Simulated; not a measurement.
**Relaxing 2H-MoTe2/1T-ZrS2 heterobilayer (75 atoms)**

Wanted: the relaxed structure of 2H-MoTe2/1T-ZrS2 heterobilayer (75 atoms) and its electronic structure.

Method: Kohn-Sham DFT, PBE+D3(BJ), PAW (set soft_2, large core), plane waves.

**1. The starting structure**

The cell holds 75 atoms: 13 Mo, 26 Te, 12 Zr and 24 S. Cell: a = 12.685 Å, b = 12.685 Å, c = 23.810 Å, α = 90.0°, β = 90.0°, γ = 120.0°. It derives from Te2Mo and ZrS2. 13 cells of 2H-MoTe2 (a = 3.52 Å, strained -0.05 %) and 12 cells of 1T-ZrS2 (a = 3.66 Å, +0.05 %) on one hexagonal cell, twist 16.10 deg; facing planes 3.29 Å apart; 14 Å of vacuum; displaced by a Gaussian of 0.01 Å. Regions: layer 1, 39 atoms (13 Mo and 26 Te); layer 2, 36 atoms (12 Zr and 24 S). Vacuum lies along c.

What the set-up can't give: Sampling is at Γ alone, for a cell whose shortest periodic width is 11 Å. Spin–orbit coupling is left out, which matters for the levels of the heavy elements.

**2. Single point at the start**

The forces at the start show how far the geometry lies from a minimum of this functional.

Contents of input.yaml:

```yaml
crystal:
  lattice:
    - [12.6851, 0.0, 0.0]
    - [-6.34255, 10.98562, 0.0]
    - [0.0, 0.0, 23.81]
  atoms:
    - { symbol: Mo, position: [0.25754, 0.89784, 0.36991] }
    - { symbol: Te, position: [0.20492, 0.71823, 0.44476] }
    - { symbol: Te, position: [0.20607, 0.71781, 0.29435] }
    - { symbol: Mo, position: [0.33395, 0.66689, 0.3697] }
    - { symbol: Te, position: [0.28169, 0.48711, 0.44501] }
    - { symbol: Te, position: [0.2835, 0.48697, 0.29378] }
    - { symbol: Mo, position: [0.56557, 0.97425, 0.36971] }
    - { symbol: Te, position: [0.51373, 0.79457, 0.4457] }
    - { symbol: Te, position: [0.51213, 0.79423, 0.29358] }
    - { symbol: Mo, position: [0.17948, 0.1268, 0.36982] }
    - { symbol: Te, position: [0.1294, 0.94956, 0.44542] }
    - { symbol: Te, position: [0.12847, 0.94804, 0.29385] }
    - { symbol: Mo, position: [0.40975, 0.43525, 0.36971] }
    - { symbol: Te, position: [0.35837, 0.2572, 0.44544] }
    - { symbol: Te, position: [0.35845, 0.25644, 0.29429] }
    - { symbol: Mo, position: [0.64173, 0.74379, 0.36982] }
    - { symbol: Te, position: [0.58947, 0.56392, 0.44495] }
    - { symbol: Te, position: [0.58804, 0.56239, 0.29372] }
    - { symbol: Mo, position: [0.87102, 0.05117, 0.36969] }
    - { symbol: Te, position: [0.82074, 0.87303, 0.44508] }
    - { symbol: Te, position: [0.82075, 0.87307, 0.29414] }
    - { symbol: Mo, position: [0.4864, 0.20489, 0.36995] }
    - { symbol: Te, position: [0.43609, 0.02651, 0.44522] }
    - { symbol: Te, position: [0.43595, 0.02584, 0.29363] }
    - { symbol: Mo, position: [0.71747, 0.51315, 0.37052] }
    - { symbol: Te, position: [0.66732, 0.33318, 0.44501] }
    - { symbol: Te, position: [0.66754, 0.33364, 0.29402] }
    - { symbol: Mo, position: [0.94796, 0.82158, 0.37007] }
    - { symbol: Te, position: [0.89707, 0.63988, 0.44532] }
    - { symbol: Te, position: [0.89924, 0.64232, 0.29394] }
    - { symbol: Mo, position: [0.79545, 0.28265, 0.37043] }
    - { symbol: Te, position: [0.742, 0.09985, 0.44498] }
    - { symbol: Te, position: [0.74394, 0.10224, 0.29453] }
    - { symbol: Mo, position: [0.02399, 0.58884, 0.36917] }
    - { symbol: Te, position: [0.97481, 0.41197, 0.44462] }
    - { symbol: Te, position: [0.97426, 0.40968, 0.29362] }
    - { symbol: Mo, position: [0.10304, 0.35988, 0.36992] }
    - { symbol: Te, position: [0.05131, 0.17914, 0.44525] }
    - { symbol: Te, position: [0.04948, 0.17883, 0.2933] }
    - { symbol: Zr, position: [0.20967, 0.422, 0.64507] }
    - { symbol: S, position: [0.37374, 0.58909, 0.70551] }
    - { symbol: S, position: [0.37433, 0.42265, 0.58333] }
    - { symbol: Zr, position: [0.37436, 0.75326, 0.64428] }
    - { symbol: S, position: [0.54124, 0.92174, 0.70679] }
    - { symbol: S, position: [0.54103, 0.75418, 0.58343] }
    - { symbol: Zr, position: [0.20769, 0.92155, 0.6445] }
    - { symbol: S, position: [0.37444, 0.08797, 0.70624] }
    - { symbol: S, position: [0.37434, 0.92102, 0.58326] }
    - { symbol: Zr, position: [0.37427, 0.25408, 0.64449] }
    - { symbol: S, position: [0.54165, 0.42079, 0.70568] }
    - { symbol: S, position: [0.54161, 0.25366, 0.58348] }
    - { symbol: Zr, position: [0.54131, 0.58879, 0.64488] }
    - { symbol: S, position: [0.7084, 0.75489, 0.70641] }
    - { symbol: S, position: [0.7087, 0.58681, 0.58342] }
    - { symbol: Zr, position: [0.54001, 0.08639, 0.64479] }
    - { symbol: S, position: [0.70807, 0.25533, 0.70573] }
    - { symbol: S, position: [0.70861, 0.08756, 0.58243] }
    - { symbol: Zr, position: [0.70838, 0.42096, 0.64507] }
    - { symbol: S, position: [0.87419, 0.58862, 0.70638] }
    - { symbol: S, position: [0.87447, 0.42043, 0.58361] }
    - { symbol: Zr, position: [0.87408, 0.75454, 0.64542] }
    - { symbol: S, position: [0.04101, 0.92081, 0.70555] }
    - { symbol: S, position: [0.04204, 0.75481, 0.58342] }
    - { symbol: Zr, position: [0.70867, 0.92145, 0.64471] }
    - { symbol: S, position: [0.87575, 0.08852, 0.70621] }
    - { symbol: S, position: [0.87421, 0.92229, 0.58324] }
    - { symbol: Zr, position: [0.87323, 0.25463, 0.64518] }
    - { symbol: S, position: [0.04142, 0.41976, 0.70682] }
    - { symbol: S, position: [0.04153, 0.2543, 0.58338] }
    - { symbol: Zr, position: [0.04331, 0.58819, 0.64476] }
    - { symbol: S, position: [0.20798, 0.75374, 0.70517] }
    - { symbol: S, position: [0.20743, 0.58711, 0.5836] }
    - { symbol: Zr, position: [0.04223, 0.08851, 0.64488] }
    - { symbol: S, position: [0.20765, 0.25357, 0.70618] }
    - { symbol: S, position: [0.20786, 0.08746, 0.58328] }
kpoints:
  mp_grid: { grid: [1, 1, 1] }
hamiltonian:
  xc: pbe
  dispersion: d3bj
  pseudopotentials: { kind: paw, core: large }
scf:
  occupations: { method: gaussian, width: 0.05 }
output:
  forces: true
  populations: intrinsic
  dos:
    method: { smearing: { sigma: 0.1 } }
    de: 0.1
    projected:
      site_lists:
        Mo: [Mo]
        S: [S]
        Te: [Te]
        Zr: [Zr]
        layer_1: [0, 1, 2, 3, 4, 5, 6, 7, 8, 9, 10, 11, 12, 13, 14, 15, 16, 17, 18, 19, 20, 21, 22, 23, 24, 25, 26, 27, 28, 29, 30, 31, 32, 33, 34, 35, 36, 37, 38]
        layer_2: [39, 40, 41, 42, 43, 44, 45, 46, 47, 48, 49, 50, 51, 52, 53, 54, 55, 56, 57, 58, 59, 60, 61, 62, 63, 64, 65, 66, 67, 68, 69, 70, 71, 72, 73, 74]
  eigenvalues: true
```

Launch:

```sh
$ dft run input.yaml --threads 4 --pin off --max-ram 8192MiB --backend cpu --events-out ev --progress --plain --runs-dir out
```

Numbers of over 12 decimals in the logs are rounded to 6 here.

Output:

```text
Engine: dft, aarch64-unknown-linux-gnu
Pseudopotentials: kind: paw
Pseudopotential: Mo, paw, valence charge 14, recommended cutoff 420 eV (normal), Mo.paw
Pseudopotential: Te, paw, valence charge 6, recommended cutoff 420 eV (normal), Te.paw#standard-large-core
Pseudopotential: Zr, paw, valence charge 12, recommended cutoff 420 eV (normal), Zr.paw
Pseudopotential: S, paw, valence charge 6, recommended cutoff 420 eV (normal), S.paw
[... 5 lines on functional and potentials left out ...]
Crystal: 75 atoms, lattice volume = 3318.011 Å³
Basis set: ecut = 420 eV, 64819 PW (Γ), exchange–correlation on 180×180×320 points (8 copies of the dense FFT grid, shifted against one another)
Bands: 388, of which v1, the nominal top of the filled ones, is band 313 counted from 1 (312 counted from 0)
Symmetry: 1 space group operations
Space group: P1 (ITA 1), of the structure as read, at distance tolerance 1.5e-4 Å
k-points: 1
[... 9 lines on functional and potentials left out ...]
Initial density: superposition of atomic densities (neutral atoms: chi_scale 0, normalization atom)
Initial wavefunctions: pseudopotential atomic-orbital guess
Functional: x = pbe(κ = 0.804, μ = 0.219515), c = pbe(β = 0.066725)
SCF iter   1: F=—  HF=-264968.647486 eV  |F-HF|=—  |Δ(HF+E_count)|=         —  Δρ=3.84e-2  dr2=1.43e2  ethr=3.10e-3  ⟨swp⟩=9.0  Hψ=1979  notcnv=0  defer=6
preconditioner: auto → LDOS  [metal: Δε(μ)=0.015 eV  Ē_g=7.306 eV  σ=0.050 eV  W_gap=0.16  n_scr=488 (ndim 8)  ℏωp=13.3 eV  f_vac=0.430  D(μ)=131.54/eV (n_scr^D=1100)  β→1.0]
SCF iter   2: F=—  HF=-264959.432352 eV  |F-HF|=—  |Δ(HF+E_count)|=    9.22e0  Δρ=2.78e-2  dr2=4.41e1  ethr=3.10e-3  ⟨swp⟩=3.0  Hψ=889  notcnv=0  defer=58
preconditioner: auto → Resta (q_TF=auto, 2.066 Å⁻¹)  ε∞=5.2  [insulator: Δε(μ)=0.280 eV  Ē_g=6.499 eV  σ=0.050 eV  W_gap=1.00  n_scr=488 (ndim 8)  ℏωp=13.3 eV  f_vac=0.438  D(μ)=0.03/eV (n_scr^D=0)  ε∞_Penn≈5.2  vacuum switching on, ρ_ref=3.1e-3 e/Å³  β→0.5]
SCF iter   3: F=—  HF=-264951.012250 eV  |F-HF|=—  |Δ(HF+E_count)|=    8.42e0  Δρ=1.09e-2  dr2=1.85e1  ethr=3.10e-3  ⟨swp⟩=3.0  Hψ=704  notcnv=0  defer=60
SCF iter   4: F=—  HF=-264949.245549 eV  |F-HF|=—  |Δ(HF+E_count)|=    1.77e0  Δρ=5.79e-3  dr2=2.81e0  ethr=2.95e-3  ⟨swp⟩=3.0  Hψ=463  notcnv=0  defer=60
SCF iter   5: F=—  HF=-264949.061059 eV  |F-HF|=—  |Δ(HF+E_count)|=   1.84e-1  Δρ=4.33e-3  dr2=1.94e0  ethr=4.48e-4  ⟨swp⟩=3.0  Hψ=534  notcnv=0  defer=70
SCF iter   6: F=—  HF=-264949.077201 eV  |F-HF|=—  |Δ(HF+E_count)|=   1.61e-2  Δρ=4.69e-3  dr2=3.04e0  ethr=3.09e-4  ⟨swp⟩=2.0  Hψ=573  notcnv=0  defer=70
SCF iter   7: F=—  HF=-264948.897190 eV  |F-HF|=—  |Δ(HF+E_count)|=   1.80e-1  Δρ=1.11e-3  dr2=1.24e-1  ethr=3.09e-4  ⟨swp⟩=2.0  Hψ=419  notcnv=0  defer=70
SCF iter   8: F=—  HF=-264948.886828 eV  |F-HF|=—  |Δ(HF+E_count)|=   1.04e-2  Δρ=4.44e-4  dr2=2.81e-2  ethr=1.98e-5  ⟨swp⟩=4.0  Hψ=629  notcnv=0  defer=64
SCF iter   9: F=—  HF=-264948.887246 eV  |F-HF|=—  |Δ(HF+E_count)|=   4.18e-4  Δρ=3.64e-4  dr2=1.59e-2  ethr=4.49e-6  ⟨swp⟩=2.0  Hψ=484  notcnv=0  defer=64
SCF iter  10: F=—  HF=-264948.887003 eV  |F-HF|=—  |Δ(HF+E_count)|=   2.43e-4  Δρ=2.88e-4  dr2=9.01e-3  ethr=2.55e-6  ⟨swp⟩=2.0  Hψ=481  notcnv=0  defer=64
SCF iter  11: F=—  HF=-264948.886554 eV  |F-HF|=—  |Δ(HF+E_count)|=   4.50e-4  Δρ=9.38e-5  dr2=7.41e-4  ethr=1.44e-6  ⟨swp⟩=2.0  Hψ=383  notcnv=0  defer=64
SCF iter  12: F=—  HF=-264948.886643 eV  |F-HF|=—  |Δ(HF+E_count)|=   8.95e-5  Δρ=6.91e-5  dr2=4.97e-4  ethr=1.18e-7  ⟨swp⟩=3.0  Hψ=547  notcnv=0  defer=64
SCF iter  13: F=—  HF=-264948.886617 eV  |F-HF|=—  |Δ(HF+E_count)|=   2.65e-5  Δρ=3.13e-5  dr2=1.39e-4  ethr=7.94e-8  ⟨swp⟩=2.0  Hψ=472  notcnv=0  defer=64
SCF iter  14: F=—  HF=-264948.886615 eV  |F-HF|=—  |Δ(HF+E_count)|=   1.73e-6  Δρ=1.24e-5  dr2=1.22e-5  ethr=2.22e-8  ⟨swp⟩=2.0  Hψ=418  notcnv=0  defer=64
SCF iter  15: F=—  HF=-264948.884477 eV  |F-HF|=—  |Δ(HF+E_count)|=   2.14e-3  Δρ=8.62e-6  dr2=5.14e-6  ethr=1.96e-9  ⟨swp⟩=2.0  Hψ=547  notcnv=0  defer=64
SCF iter  16: F=—  HF=-264948.884478 eV  |F-HF|=—  |Δ(HF+E_count)|=   9.04e-7  Δρ=6.98e-6  dr2=4.29e-6  ethr=8.21e-10  ⟨swp⟩=2.0  Hψ=483  notcnv=0  defer=64
SCF iter  17: F=—  HF=-264948.884478 eV  |F-HF|=—  |Δ(HF+E_count)|=   2.36e-7  Δρ=4.47e-6  dr2=2.06e-6  ethr=6.85e-10  ⟨swp⟩=2.0  Hψ=472  notcnv=0  defer=64
SCF iter  18: F=—  HF=-264948.884478 eV  |F-HF|=—  |Δ(HF+E_count)|=   9.79e-8  Δρ=1.66e-6  dr2=1.01e-7  ethr=3.29e-10  ⟨swp⟩=2.0  Hψ=424  notcnv=0  defer=64
SCF iter  19: F=-264948.884478 eV  HF=-264948.884478 eV  |F-HF|=1.94e-8  |Δ(HF+E_count)|=   3.68e-8  Δρ=9.97e-7  dr2=5.82e-8  ethr=1.60e-11  ⟨swp⟩=17.0  Hψ=2276  notcnv=0
SCF 1 converged in 19 iterations: F = -264948.884478 eV  dr2 = 5.82e-8
  greatest PAW one-centre occupation: 0.998 electrons in one spin orbital (limit 2), on the Mo atom at site 18 (counted from 0), in its partial waves of l = 0
SCF converged after 19 iterations
Free energy (F): -264948.884478 eV
Harris-Foulkes:  -264948.884478 eV  (|F-HF|=1.94e-8)
Internal energy: -264948.884319 eV  (E = F + TS)
E sigma→0 (E₀):  -264948.884398 eV
Entropy (-TS):   -0.000159 eV (-0.002 meV/atom)
Fermi energy:    2.436379 eV
--- Per-component energies (eV) ---
  E_band       = -8014.549531
  E_kinetic    = 14047.624954
  E_local      = -284624.045121  (includes V_loc(G=0)·N_el)
  E_nonlocal   = 4496.920117
  E_hartree    = 135284.424305
  E_xc         = -15856.773274
  E_vxc        = -9513.473259  (∫ρ·V_xc dr)
  E_paw        = -206857.372348  (= ΣΔE_a)
  E_vpaw       = -2990.373049  (= ΣTr[D̂ρ^β])
  E_aug_tail   = 0.000906  (compensation charges beyond the density's cutoff)
  E_ewald      = 88588.719514
  E_disp       = -28.383372  (pairwise vdW)
  E_smearing   = -0.000159  (= −TS)
  E_closure    = -0.000000  (closes the sum)
  Σ components = -264948.884478   (vs F -264948.884478, Δ=0.00e0)
--- Forces (eV/Å), atoms counted from 1 ---
  atom   1  Mo    -0.12943823     0.04570069    -0.16185896
  atom   2  Te    -0.02962380    -0.04662447     0.30960050
  atom   3  Te    -0.09706920     0.00216575    -0.18828201
  atom   4  Mo     0.12638920    -0.05730062     0.01183645
  atom   5  Te     0.02866543     0.04608126     0.36664040
  atom   6  Te    -0.18097635     0.01643468    -0.08654440
  atom   7  Mo    -0.41691895    -0.14016364    -0.12474331
  atom   8  Te    -0.14960029     0.03206409    -0.03817519
  atom   9  Te     0.13360486     0.04760554    -0.03581578
  atom  10  Mo    -0.20755951     0.25873171    -0.23607138
  atom  11  Te    -0.04051536    -0.19402819     0.26102739
  atom  12  Te    -0.04032065    -0.00663731    -0.05231225
  atom  13  Mo    -0.00199589     0.05853889    -0.05131465
  atom  14  Te     0.08753085    -0.10667966     0.29982825
[...]
atom  74  S      0.04304069     0.10227976    -0.06955471
  atom  75  S      0.00178434     0.05546721    -0.05010424
  max |Σ_I F_I| component: 1.49e-4 eV/Å
--- Band table (eV) ---
  k-point 0: bands = ["-58.1337", "-58.1283", "-58.1258", "-58.1236", [... 372 levels ...], "5.0736", "5.0861", "5.0925", "5.0982", "5.1020", "5.1083", "5.1721", "5.1779", "5.1820", "5.6795", "5.6872", "5.9525"]
--- intrinsic populations: 75 sites ---
  site symbol       q [e]
     0     Mo     14.1413
     1     Te      5.9061
     2     Te      5.9262
[...]
74      S      6.4206
  spilling = 0.000000 (of n_electrons = 626.000000)
```

It took 61 s on 4 threads of Arm Neoverse V2, shared host; peak memory 4.1 GiB; 4 min of CPU time.

The program notes that potentials were chosen by core size.

Numbers from this run:

```
free energy                                      : -264948.8845 eV
free energy per atom                             : -3532.6518 eV/atom
SCF cycles                                       : 19
r.m.s. force component                           : 0.1506 eV/Å
longest force                                    : 0.5899 eV/Å
Fermi energy                                     : 2.436 eV
gap (highest filled to lowest empty level) : 0.2527 eV
```

The r.m.s. force component of 0.15 eV/Å sets the starting point.

Length of the force by element:

| element | coordination | atoms | mean length of the force (eV/Å) | spread | least | most |
| --- | --- | --- | --- | --- | --- | --- |
| Mo | all | 13 | 0.318 | 0.137 | 0.0779 | 0.590 |
| S | all | 24 | 0.165 | 0.0934 | 0.0465 | 0.505 |
| Te | all | 26 | 0.257 | 0.117 | 0.0664 | 0.522 |
| Zr | all | 12 | 0.209 | 0.0857 | 0.0855 | 0.400 |

**3. Relaxation**

With the cell held, the atoms are moved downhill towards a nearby minimum.

input.yaml, the sections that differ from step 2:

```yaml
output:
  forces: true
relax:
  f_tol: 0.05
  max_steps: 154
# crystal, kpoints, hamiltonian, scf: as in step 2
```

Output:

```text
[...]
Crystal: 75 atoms, lattice volume = 3318.011 Å³
Basis set: ecut = 420 eV, 64819 PW (Γ), exchange–correlation on 180×180×320 points (8 copies of the dense FFT grid, shifted against one another)
Bands: 388, of which v1, the nominal top of the filled ones, is band 313 counted from 1 (312 counted from 0)
Symmetry: 1 space group operations
[...]
k-points: 1
[...]
SCF iter   1: F=—  HF=-264968.647492 eV  |F-HF|=—  |Δ(HF+E_count)|=         —  Δρ=3.84e-2  dr2=1.43e2  ethr=3.10e-3  ⟨swp⟩=9.0  Hψ=1979  notcnv=0  defer=6
[...]
SCF iter  14: F=-264948.884470 eV  HF=-264948.884477 eV  |F-HF|=6.54e-6  |Δ(HF+E_count)|=   5.86e-6  Δρ=1.28e-5  dr2=1.32e-5  ethr=9.98e-9  ⟨swp⟩=2.0  Hψ=1098  notcnv=0
SCF 1 converged in 14 iterations: F = -264948.884470 eV  dr2 = 1.32e-5
[...]
relax step   1: F+E_penalty+E_count = -264948.88447018 eV  Δ(F+E_penalty+E_count) = +0.000e0 eV  max|allowed force component| = 5.788e-1 eV/Å  Δτ_max = 0.0000 Å  (14 SCF iters, dr2 threshold 6.25e-5 eV, accepted)
[...]
relax step   2: F+E_penalty+E_count = -264948.20234128 eV  Δ(F+E_penalty+E_count) = +6.821e-1 eV  max|allowed force component| = 9.553e-1 eV/Å  Δτ_max = 0.1828 Å  (8 SCF iters, dr2 threshold 2.09e-5 eV, rejected (line search))
[...]
relax step   3: F+E_penalty+E_count = -264949.06852408 eV  Δ(F+E_penalty+E_count) = -1.841e-1 eV  max|allowed force component| = 4.039e-2 eV/Å  Δτ_max = 0.0906 Å  (10 SCF iters, accepted)
SCF converged after 10 iterations
Free energy (F): -264949.068524 eV
[...]
Internal energy: -264949.068296 eV  (E = F + TS)
E sigma→0 (E₀):  -264949.068410 eV
Entropy (-TS):   -0.000228 eV (-0.003 meV/atom)
Fermi energy:    2.455993 eV
[...]
--- Forces (eV/Å), atoms counted from 1 ---
  atom   1  Mo    -0.00303933     0.00607528    -0.00306649
  atom   2  Te     0.00508227     0.00065824     0.00175863
  atom   3  Te    -0.00141726     0.00187513     0.00765420
  atom   4  Mo     0.00662600     0.00330679     0.00602694
  atom   5  Te    -0.00470589     0.00359525    -0.00999902
  atom   6  Te    -0.00037045    -0.00343672     0.00496212
  atom   7  Mo     0.00744432     0.00182242     0.00406198
  atom   8  Te    -0.00603690     0.00182565     0.00350692
  atom   9  Te    -0.00308407    -0.00336741     0.00113012
  atom  10  Mo     0.00764772    -0.00244838     0.00993576
  atom  11  Te     0.00104937    -0.00392391    -0.00177292
  atom  12  Te     0.00524488     0.00153288     0.00367686
  atom  13  Mo    -0.00451708    -0.00370838     0.02239360
  atom  14  Te     0.00269227    -0.00386752    -0.01060476
[...]
atom  74  S      0.01649565     0.00015744     0.00810263
  atom  75  S     -0.00574471    -0.01221761     0.00505164
  max |Σ_I F_I| component: 2.36e-5 eV/Å
--- Relaxed structure (3 steps of the walk, 2 accepted, 0 SCFs on fresh bases) ---
  F+E_penalty+E_count = -264949.06852408 eV   max|allowed force component| = 4.039e-2 eV/Å
  atoms:
    - { symbol: Mo, position: [0.257101, 0.898341, 0.370277] }
    - { symbol: Te, position: [0.205402, 0.718965, 0.446711] }
    - { symbol: Te, position: [0.204558, 0.718168, 0.294304] }
    - { symbol: Mo, position: [0.332522, 0.666233, 0.370022] }
[...]
- { symbol: S, position: [0.207216, 0.088232, 0.582724] }
```

It took 88 s on 4 threads; peak memory 4 GiB.

Step by step:

| step | energy less that of the first step (eV) | largest force component (eV/Å) |
| --- | --- | --- |
| 1 | 0.0000 | 0.5788 |
| 2 | 0.6821 | 0.9553 |
| 3 | -0.1841 | 0.0404 |

Relaxation step 2 was tried and not accepted.

The atoms that moved most (Å):

| atom | dx | dy | dz | length |
| --- | --- | --- | --- | --- |
| S57 | -0.010 | -0.018 | 0.088 | 0.091 |
| Zr64 | -0.002 | -0.004 | 0.082 | 0.082 |
| Te35 | 0.027 | -0.026 | 0.040 | 0.055 |
| S68 | -0.014 | 0.038 | -0.034 | 0.053 |
| S45 | 0.029 | 0.018 | 0.035 | 0.049 |
| Te2 | 0.001 | 0.008 | 0.046 | 0.047 |
| Zr70 | -0.021 | -0.002 | -0.039 | 0.044 |
| S66 | -0.001 | 0.010 | 0.043 | 0.044 |

The relaxation changed the energy by -2.45 meV/atom, and atoms moved by 0.032 Å r.m.s., 0.091 Å at most.

[end of part 1 of 2]

[Logs are printed without paths, hosts, clocks, repeated set-up lines and the standing remarks that a program may print on its own settings, such as how far it seeks lower states.]

[Hosts, paths, dates, database ids (printed as entryN), source tags and the programs' standing remarks are cut or masked in the printed files.]
